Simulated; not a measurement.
# Janus WSSe, 2 layers (53 atoms): cheaper and dearer calculations compared

One fixed geometry of Janus WSSe, 2 layers (53 atoms) is solved on a ladder of settings. A setting counts as converged where the r.m.s. difference of forces stays under 1 % of the r.m.s. force.

Main program and level: unnamed code; Kohn-Sham DFT, PBE+D4, PAW (set soft_2, large core), plane waves.

**1. Set-up**

The cell holds 53 atoms: 18 W, 17 S and 18 Se. Cell: a = 9.467 Å, b = 9.467 Å, c = 23.650 Å, α = 90.0°, β = 90.0°, γ = 120.0°. It derives from WSeS (Janus WSSe). 2 layers of Janus WSSe (a = 3.22 Å), 3 x 3 cells, biaxial strain -2 %, every second layer slid by 0.000 of a1 + 2 a2; facing planes 3.19 Å apart; 14 Å of vacuum; 1 S removed at random; displaced by a Gaussian of 0.02 Å. Regions: layer 1, 27 atoms (9 W, 9 S and 9 Se); layer 2, 26 atoms (9 W, 8 S and 9 Se). Vacuum lies along c.

What the set-up can't give: Beside vacuum, support functions can miss their usual error bounds without a warning. The levels lack spin–orbit coupling, which is large for the heavy elements here.

**2. Plane-wave single point**

This run is the reference for what follows, at a cutoff of 420 eV.

input.yaml

```yaml
crystal:
  lattice:
    - [9.4668, 0.0, 0.0]
    - [-4.7334, 8.19849, 0.0]
    - [0.0, 0.0, 23.65]
  atoms:
    - { symbol: W, position: [0.1076, 0.22004, 0.36799] }
    - { symbol: S, position: [0.21908, 0.10991, 0.43188] }
    - { symbol: Se, position: [0.22104, 0.10824, 0.29539] }
    - { symbol: W, position: [0.11171, 0.55564, 0.36787] }
    - { symbol: S, position: [0.22587, 0.44855, 0.43234] }
    - { symbol: Se, position: [0.21989, 0.44741, 0.29512] }
    - { symbol: W, position: [0.11101, 0.88298, 0.36782] }
    - { symbol: S, position: [0.21725, 0.77692, 0.43113] }
    - { symbol: Se, position: [0.22658, 0.77416, 0.29579] }
    - { symbol: W, position: [0.44426, 0.22418, 0.36865] }
    - { symbol: S, position: [0.55902, 0.11502, 0.43198] }
    - { symbol: Se, position: [0.55631, 0.11254, 0.29666] }
    - { symbol: W, position: [0.44773, 0.55818, 0.36791] }
    - { symbol: S, position: [0.55873, 0.4472, 0.43138] }
    - { symbol: Se, position: [0.55238, 0.44124, 0.29581] }
    - { symbol: W, position: [0.44502, 0.8922, 0.36774] }
    - { symbol: S, position: [0.55391, 0.78036, 0.43287] }
    - { symbol: Se, position: [0.55295, 0.77818, 0.29558] }
    - { symbol: W, position: [0.77665, 0.22046, 0.36844] }
    - { symbol: S, position: [0.88981, 0.10981, 0.43173] }
    - { symbol: Se, position: [0.88685, 0.11087, 0.29631] }
    - { symbol: W, position: [0.78026, 0.55433, 0.36905] }
    - { symbol: S, position: [0.89173, 0.44684, 0.43316] }
    - { symbol: Se, position: [0.88725, 0.44013, 0.29575] }
    - { symbol: W, position: [0.78145, 0.88965, 0.36836] }
    - { symbol: S, position: [0.88876, 0.77675, 0.43377] }
    - { symbol: Se, position: [0.88895, 0.77586, 0.29591] }
    - { symbol: W, position: [0.10923, 0.22009, 0.63827] }
    - { symbol: S, position: [0.22265, 0.11232, 0.70313] }
    - { symbol: Se, position: [0.22405, 0.11442, 0.5677] }
    - { symbol: W, position: [0.10898, 0.55369, 0.63935] }
    - { symbol: S, position: [0.21893, 0.44212, 0.7029] }
    - { symbol: Se, position: [0.21853, 0.44058, 0.5679] }
    - { symbol: W, position: [0.11493, 0.88966, 0.63904] }
    - { symbol: Se, position: [0.21638, 0.77723, 0.5668] }
    - { symbol: W, position: [0.43922, 0.22091, 0.63927] }
    - { symbol: S, position: [0.55309, 0.11172, 0.70423] }
    - { symbol: Se, position: [0.56091, 0.11599, 0.56644] }
    - { symbol: W, position: [0.44811, 0.56065, 0.64001] }
    - { symbol: S, position: [0.55369, 0.44375, 0.70308] }
    - { symbol: Se, position: [0.55325, 0.44456, 0.56778] }
    - { symbol: W, position: [0.44486, 0.88913, 0.63876] }
    - { symbol: S, position: [0.55641, 0.78056, 0.70596] }
    - { symbol: Se, position: [0.55639, 0.77711, 0.56706] }
    - { symbol: W, position: [0.78115, 0.22406, 0.6393] }
    - { symbol: S, position: [0.88903, 0.11009, 0.7039] }
    - { symbol: Se, position: [0.88986, 0.11218, 0.56745] }
    - { symbol: W, position: [0.78002, 0.55572, 0.64031] }
    - { symbol: S, position: [0.889, 0.44749, 0.70464] }
    - { symbol: Se, position: [0.89033, 0.44633, 0.56772] }
    - { symbol: W, position: [0.77803, 0.89077, 0.63873] }
    - { symbol: S, position: [0.8895, 0.77974, 0.70446] }
    - { symbol: Se, position: [0.89118, 0.77851, 0.5682] }
kpoints:
  mp_grid: { grid: [2, 2, 1] }
hamiltonian:
  xc: pbe
  dispersion: d4
  pseudopotentials: { kind: paw, core: large }
scf:
  occupations: { method: fermi_dirac, width: 0.025 }
output:
  forces: true
  populations: true
  dos:
    method: { smearing: { sigma: 0.1 } }
    de: 0.1
    projected:
      site_lists:
        S: [S]
        Se: [Se]
        W: [W]
        layer_1: [0, 1, 2, 3, 4, 5, 6, 7, 8, 9, 10, 11, 12, 13, 14, 15, 16, 17, 18, 19, 20, 21, 22, 23, 24, 25, 26]
        layer_2: [27, 28, 29, 30, 31, 32, 33, 34, 35, 36, 37, 38, 39, 40, 41, 42, 43, 44, 45, 46, 47, 48, 49, 50, 51, 52]
  eigenvalues: true
  write_density: true
  write_potential: true
  volumetric_format: npy
```

The run is started by

```sh
$ dft run input.yaml --threads 8 --pin off --max-ram 15872MiB --backend cpu --events-out ev --progress --plain --runs-dir out
```

Numbers of over 12 decimals in the logs are rounded to 6 here.

Output:

```text
Engine: dft, x86_64-unknown-linux-gnu
Pseudopotentials: kind: paw
Pseudopotential: W, paw, valence charge 14, recommended cutoff 420 eV (normal), W.paw
Pseudopotential: S, paw, valence charge 6, recommended cutoff 420 eV (normal), S.paw
Pseudopotential: Se, paw, valence charge 6, recommended cutoff 420 eV (normal), Se.paw#standard-large-core
[... 5 lines on functional and potentials left out ...]
Crystal: 53 atoms, lattice volume = 1835.558 Å³
Basis set: ecut = 420 eV, 35971 PW (Γ), exchange–correlation on 128×128×320 points (8 copies of the dense FFT grid, shifted against one another)
Bands: 284, of which v1, the nominal top of the filled ones, is band 231 counted from 1 (230 counted from 0)
Symmetry: 1 space group operations
Space group: P1 (ITA 1), of the structure as read, at distance tolerance 1.2e-4 Å
k-points: 4
[... 7 lines on functional and potentials left out ...]
Initial density: superposition of atomic densities (neutral atoms: chi_scale 0, normalization atom)
Initial wavefunctions: pseudopotential atomic-orbital guess
Functional: x = pbe(κ = 0.804, μ = 0.219515), c = pbe(β = 0.066725)
SCF iter   1: F=—  HF=-248729.276105 eV  |F-HF|=—  |Δ(HF+E_count)|=         —  Δρ=3.00e-2  dr2=2.71e1  ethr=3.10e-3  ⟨swp⟩=9.0  Hψ=6114  notcnv=0
preconditioner: auto → Resta (q_TF=auto, 2.168 Å⁻¹)  ε∞=4.3  [insulator: Δε(μ)=1.080 eV  Ē_g=8.567 eV  σ=0.025 eV  W_gap=1.00  n_scr=310 (ndim 8)  ℏωp=15.5 eV  f_vac=0.446  D(μ)=0.00/eV (n_scr^D=0)  ε∞_Penn≈4.3  vacuum switching on, ρ_ref=5.3e-3 e/Å³]
SCF iter   2: F=—  HF=-248723.215757 eV  |F-HF|=—  |Δ(HF+E_count)|=    6.06e0  Δρ=1.51e-2  dr2=5.42e0  ethr=3.10e-3  ⟨swp⟩=3.0  Hψ=1854  notcnv=0  defer=177
SCF iter   3: F=—  HF=-248722.316450 eV  |F-HF|=—  |Δ(HF+E_count)|=   8.99e-1  Δρ=6.31e-3  dr2=2.82e0  ethr=1.17e-3  ⟨swp⟩=4.2  Hψ=2910  notcnv=0  defer=176
SCF iter   4: F=—  HF=-248722.000217 eV  |F-HF|=—  |Δ(HF+E_count)|=   3.16e-1  Δρ=2.63e-3  dr2=2.94e-1  ethr=6.11e-4  ⟨swp⟩=4.2  Hψ=2864  notcnv=0  defer=184
SCF iter   5: F=—  HF=-248721.985977 eV  |F-HF|=—  |Δ(HF+E_count)|=   1.42e-2  Δρ=1.73e-3  dr2=1.85e-1  ethr=6.37e-5  ⟨swp⟩=4.2  Hψ=1988  notcnv=0  defer=184
SCF iter   6: F=—  HF=-248721.977104 eV  |F-HF|=—  |Δ(HF+E_count)|=   8.87e-3  Δρ=6.41e-4  dr2=2.28e-2  ethr=4.00e-5  ⟨swp⟩=3.2  Hψ=1296  notcnv=0  defer=184
SCF iter   7: F=—  HF=-248721.978282 eV  |F-HF|=—  |Δ(HF+E_count)|=   1.18e-3  Δρ=3.28e-4  dr2=3.98e-3  ethr=4.95e-6  ⟨swp⟩=2.8  Hψ=1435  notcnv=0  defer=184
SCF iter   8: F=—  HF=-248721.979815 eV  |F-HF|=—  |Δ(HF+E_count)|=   1.53e-3  Δρ=1.79e-4  dr2=1.60e-3  ethr=8.61e-7  ⟨swp⟩=3.0  Hψ=1710  notcnv=0  defer=184
SCF iter   9: F=—  HF=-248721.979954 eV  |F-HF|=—  |Δ(HF+E_count)|=   1.38e-4  Δρ=5.41e-5  dr2=8.54e-5  ethr=3.47e-7  ⟨swp⟩=2.2  Hψ=1447  notcnv=0  defer=184
SCF iter  10: F=—  HF=-248721.981052 eV  |F-HF|=—  |Δ(HF+E_count)|=   1.10e-3  Δρ=2.46e-5  dr2=1.95e-5  ethr=1.85e-8  ⟨swp⟩=2.5  Hψ=1748  notcnv=0  defer=184
SCF iter  11: F=—  HF=-248721.981061 eV  |F-HF|=—  |Δ(HF+E_count)|=   8.64e-6  Δρ=2.05e-5  dr2=2.55e-5  ethr=4.22e-9  ⟨swp⟩=2.2  Hψ=1585  notcnv=0  defer=184
SCF iter  12: F=—  HF=-248721.981060 eV  |F-HF|=—  |Δ(HF+E_count)|=   7.35e-7  Δρ=5.85e-6  dr2=1.54e-6  ethr=4.22e-9  ⟨swp⟩=2.5  Hψ=1427  notcnv=0  defer=184
SCF iter  13: F=—  HF=-248721.981060 eV  |F-HF|=—  |Δ(HF+E_count)|=   1.37e-7  Δρ=3.77e-6  dr2=7.05e-7  ethr=3.32e-10  ⟨swp⟩=3.0  Hψ=1784  notcnv=0  defer=184
SCF iter  14: F=—  HF=-248721.981060 eV  |F-HF|=—  |Δ(HF+E_count)|=   1.71e-8  Δρ=1.64e-6  dr2=1.31e-7  ethr=1.53e-10  ⟨swp⟩=2.0  Hψ=1397  notcnv=0  defer=184
SCF iter  15: F=-248721.981060 eV  HF=-248721.981060 eV  |F-HF|=2.34e-8  |Δ(HF+E_count)|=   1.53e-8  Δρ=8.86e-7  dr2=3.80e-8  ethr=2.16e-11  ⟨swp⟩=23.8  Hψ=11147  notcnv=0
SCF 1 converged in 15 iterations: F = -248721.981060 eV  dr2 = 3.80e-8
  greatest PAW one-centre occupation: 1.000 electrons in one spin orbital (limit 2), on the W atom at site 41 (counted from 0), in its partial waves of l = 0
SCF converged after 15 iterations
Free energy (F): -248721.981060 eV
Harris-Foulkes:  -248721.981060 eV  (|F-HF|=2.34e-8)
Internal energy: -248721.981060 eV  (E = F + TS)
E sigma→0 (E₀):  -248721.981060 eV
Fermi energy:    4.514608 eV
--- Per-component energies (eV) ---
  E_band       = -6824.095734
  E_kinetic    = 11862.225784
  E_local      = -277680.865094  (includes V_loc(G=0)·N_el)
  E_nonlocal   = 1472.577177
  E_hartree    = 133670.545425
  E_xc         = -9932.200902
  E_vxc        = -7318.847970  (∫ρ·V_xc dr)
  E_paw        = -204020.193679  (= ΣΔE_a)
  E_vpaw       = -2500.270909  (= ΣTr[D̂ρ^β])
  E_aug_tail   = -0.001116  (compensation charges beyond the density's cutoff)
  E_ewald      = 95928.439908
  E_disp       = -22.508564  (pairwise vdW)
  E_smearing   = -0.000000  (= −TS)
  E_closure    = 0.000000  (closes the sum)
  Σ components = -248721.981060   (vs F -248721.981060, Δ=0.00e0)
--- Forces (eV/Å), atoms counted from 1 ---
  atom   1  W      0.64268905     0.87636521    -0.53928243
  atom   2  S      0.19083411    -0.17719739     0.53329324
  atom   3  Se    -0.06859394     0.06939001    -0.32488298
  atom   4  W     -0.15197872    -0.25063843    -0.06899243
  atom   5  S     -0.02419845    -0.43459770     0.33443268
  atom   6  Se     0.64310577    -0.46145491    -0.36250870
  atom   7  W     -0.89684750     0.99116235    -0.58888684
  atom   8  S      0.96119776     0.00049222     1.24728597
  atom   9  Se    -0.58212963     0.28717493    -1.03579646
  atom  10  W      0.00058974    -0.48480279    -0.47702105
  atom  11  S     -0.43634813    -0.30944890     0.96396041
  atom  12  Se    -0.22203846     0.10768709    -1.03073634
  atom  13  W     -0.58361324    -0.22675945    -0.33930816
  atom  14  S     -0.22984759    -0.09835515     1.14142640
[...]
atom  52  S      0.59868797     0.00084037     0.44988071
  atom  53  Se     0.04910724     0.11965623    -0.52713014
  max |Σ_I F_I| component: 8.03e-5 eV/Å
--- Band table (eV) ---
  k-point 0: bands = ["-70.4145", "-70.4054", "-70.4022", "-70.4019", [... 268 levels ...], "7.2148", "7.2246", "7.2879", "7.3403", "7.3549", "7.3681", "7.3921", "7.6706", "7.7340", "7.7576", "7.8232", "7.8750"]
[...]
--- Löwdin populations: 53 sites ---
  site symbol       q [e]
     0      W     13.5748
     1      S      6.1103
     2     Se      6.1042
[...]
52     Se      6.0744
  spilling = 0.009296 (of n_electrons = 462.000000)
```

The job ended after 33 s (8 threads of Intel Xeon Platinum 8488C (Sapphire Rapids), shared host; peak memory 8.9 GiB).

The column dr2 measures how far the density is from self-consistency, as an energy; F and HF (Harris–Foulkes) agree once it is small.

The program notes that potentials were chosen by core size.

The run gave:

```
free energy                                      : -248721.9811 eV
free energy per atom                             : -4692.8676 eV/atom
SCF cycles                                       : 15
r.m.s. force component                           : 0.5328 eV/Å
longest force                                    : 1.575 eV/Å
Fermi energy                                     : 4.515 eV
gap (highest filled to lowest empty level) : 1.069 eV
spilling of the projection                       : 0.009296
```

The r.m.s. force component of 0.53 eV/Å sets the scale for the differences below.

**3. Small-core PAW**

Another set of potentials is tried, to see how much of the result hangs on them. The valence count goes from 462 to 642 electrons, so the frozen core changes too.

This step: Kohn-Sham DFT, PBE+D4, PAW (set soft_2), plane waves.

input.yaml, as its differences from that of step 2:

```diff
@@ -12,3 +12,3 @@
   dispersion: d4
-  pseudopotentials: { kind: paw, core: large }
+  pseudopotentials: { kind: paw }
 scf:
@@ -29,4 +29 @@
   eigenvalues: true
-  write_density: true
-  write_potential: true
-  volumetric_format: npy
```

Output:

```text
[...]
Crystal: 53 atoms, lattice volume = 1835.558 Å³
Basis set: ecut = 420 eV, 35971 PW (Γ), exchange–correlation on 128×128×320 points (8 copies of the dense FFT grid, shifted against one another)
Bands: 386, of which v1, the nominal top of the filled ones, is band 321 counted from 1 (320 counted from 0)
Symmetry: 1 space group operations
[...]
k-points: 4
[...]
SCF iter   1: F=—  HF=-300757.590195 eV  |F-HF|=—  |Δ(HF+E_count)|=         —  Δρ=4.44e-3  dr2=6.26e-1  ethr=1.77e-3  ⟨swp⟩=8.0  Hψ=6100  notcnv=0  defer=129
[...]
SCF iter  11: F=—  HF=-300757.591529 eV  |F-HF|=—  |Δ(HF+E_count)|=   4.67e-7  Δρ=2.67e-6  dr2=2.89e-7  ethr=1.31e-10  ⟨swp⟩=3.0  Hψ=2349  notcnv=0  defer=231
SCF iter  12: F=-300757.591529 eV  HF=-300757.591529 eV  |F-HF|=3.02e-8  |Δ(HF+E_count)|=   1.23e-7  Δρ=1.60e-6  dr2=7.80e-8  ethr=1.56e-11  ⟨swp⟩=14.2  Hψ=8155  notcnv=0
SCF 1 converged in 12 iterations: F = -300757.591529 eV  dr2 = 7.80e-8
[...]
SCF converged after 12 iterations
Free energy (F): -300757.591529 eV
[...]
Internal energy: -300757.591529 eV  (E = F + TS)
E sigma→0 (E₀):  -300757.591529 eV
Fermi energy:    5.064880 eV
[...]
Σ components = -300757.591529   (vs F -300757.591529, Δ=0.00e0)
--- Forces (eV/Å), atoms counted from 1 ---
  atom   1  W      0.64150992     0.87535149    -0.55160048
  atom   2  S      0.19090894    -0.17706426     0.53191659
  atom   3  Se    -0.06862608     0.06932993    -0.31156309
  atom   4  W     -0.15116820    -0.25004493    -0.08374868
[...]
atom  53  Se     0.04854621     0.11943234    -0.51123850
  max |Σ_I F_I| component: 4.68e-5 eV/Å
--- Band table (eV) ---
[...]
--- Löwdin populations: 53 sites ---
  site symbol       q [e]
     0      W     13.6181
     1      S      6.1095
     2     Se     16.0729
[...]
52     Se     16.0398
  spilling = 0.006397 (of n_electrons = 642.000000)
```

Run time: 36 s. Hardware: 8 threads; peak memory 11 GiB.

Forces differ from the reference by 7.2 meV/Å r.m.s., 1.3 % of their size.

**4. Cutoff 350 eV**

A lower cutoff means fewer plane waves; the question is what that does to the forces. It goes from 420 to 350 eV.

This step: Kohn-Sham DFT, PBE+D4, PAW (set soft_2, large core), plane waves.

input.yaml, as its differences from that of step 3:

```diff
@@ -12,3 +12,3 @@
   dispersion: d4
-  pseudopotentials: { kind: paw }
+  pseudopotentials: { kind: paw, core: large }
 scf:
@@ -19,3 +19,3 @@
   dos:
-    method: { smearing: { sigma: 0.1 } }
+    method: { smearing: { sigma: 0.15 } }
     de: 0.1
@@ -29 +29,3 @@
   eigenvalues: true
+basis:
+  ecutwfc: "350 eV"
```

Output:

```text
Warning: basis.ecutwfc = 350 eV is below the records' recommended 420 eV, and the density's cutoff is lower with it unless basis.ecutrho_ratio is high enough to keep the records' density cutoff: compare with a run at a higher cutoff
[...]
Crystal: 53 atoms, lattice volume = 1835.558 Å³
Basis set: ecut = 350 eV, 27295 PW (Γ), exchange–correlation on 120×120×300 points (8 copies of the dense FFT grid, shifted against one another)
Bands: 284, of which v1, the nominal top of the filled ones, is band 231 counted from 1 (230 counted from 0)
Symmetry: 1 space group operations
[...]
k-points: 4
[...]
SCF iter   1: F=—  HF=-248729.108209 eV  |F-HF|=—  |Δ(HF+E_count)|=         —  Δρ=3.00e-2  dr2=2.71e1  ethr=3.10e-3  ⟨swp⟩=9.0  Hψ=6113  notcnv=0
[...]
SCF iter  14: F=—  HF=-248721.813412 eV  |F-HF|=—  |Δ(HF+E_count)|=   1.95e-8  Δρ=2.28e-6  dr2=3.22e-7  ethr=2.07e-10  ⟨swp⟩=2.0  Hψ=1417  notcnv=0  defer=184
SCF iter  15: F=-248721.813412 eV  HF=-248721.813412 eV  |F-HF|=1.59e-8  |Δ(HF+E_count)|=   1.33e-8  Δρ=1.01e-6  dr2=3.65e-8  ethr=2.16e-11  ⟨swp⟩=15.2  Hψ=6909  notcnv=0
SCF 1 converged in 15 iterations: F = -248721.813412 eV  dr2 = 3.65e-8
[...]
SCF converged after 15 iterations
Free energy (F): -248721.813412 eV
[...]
Internal energy: -248721.813412 eV  (E = F + TS)
E sigma→0 (E₀):  -248721.813412 eV
Fermi energy:    4.514757 eV
[...]
Σ components = -248721.813412   (vs F -248721.813412, Δ=0.00e0)
--- Forces (eV/Å), atoms counted from 1 ---
  atom   1  W      0.64300255     0.87677630    -0.53879940
  atom   2  S      0.19078504    -0.17741641     0.53618981
  atom   3  Se    -0.06846686     0.06931976    -0.32849499
  atom   4  W     -0.15190214    -0.25086995    -0.06845713
[...]
atom  53  Se     0.04950198     0.11964103    -0.53062084
  max |Σ_I F_I| component: 5.64e-5 eV/Å
--- Band table (eV) ---
[...]
--- Löwdin populations: 53 sites ---
  site symbol       q [e]
     0      W     13.5749
     1      S      6.1104
     2     Se      6.1042
[...]
52     Se      6.0745
  spilling = 0.009287 (of n_electrons = 462.000000)
```

It took 26 s on 8 threads; peak memory 7 GiB.

The program notes that the cutoff lies under the one recommended for these potentials.

Forces differ from the reference by 1.6 meV/Å r.m.s., 0.30 % of their size, within a tolerance of 1 %; the energy by +3.2 meV/atom.

(Continued in part 2 of 2.)

[Logs are printed without paths, hosts, clocks, repeated set-up lines and the standing remarks that a program may print on its own settings, such as how far it seeks lower states.]

[Hosts, paths, dates, database ids (printed as entryN), source tags and the programs' standing remarks are cut or masked in the printed files.]
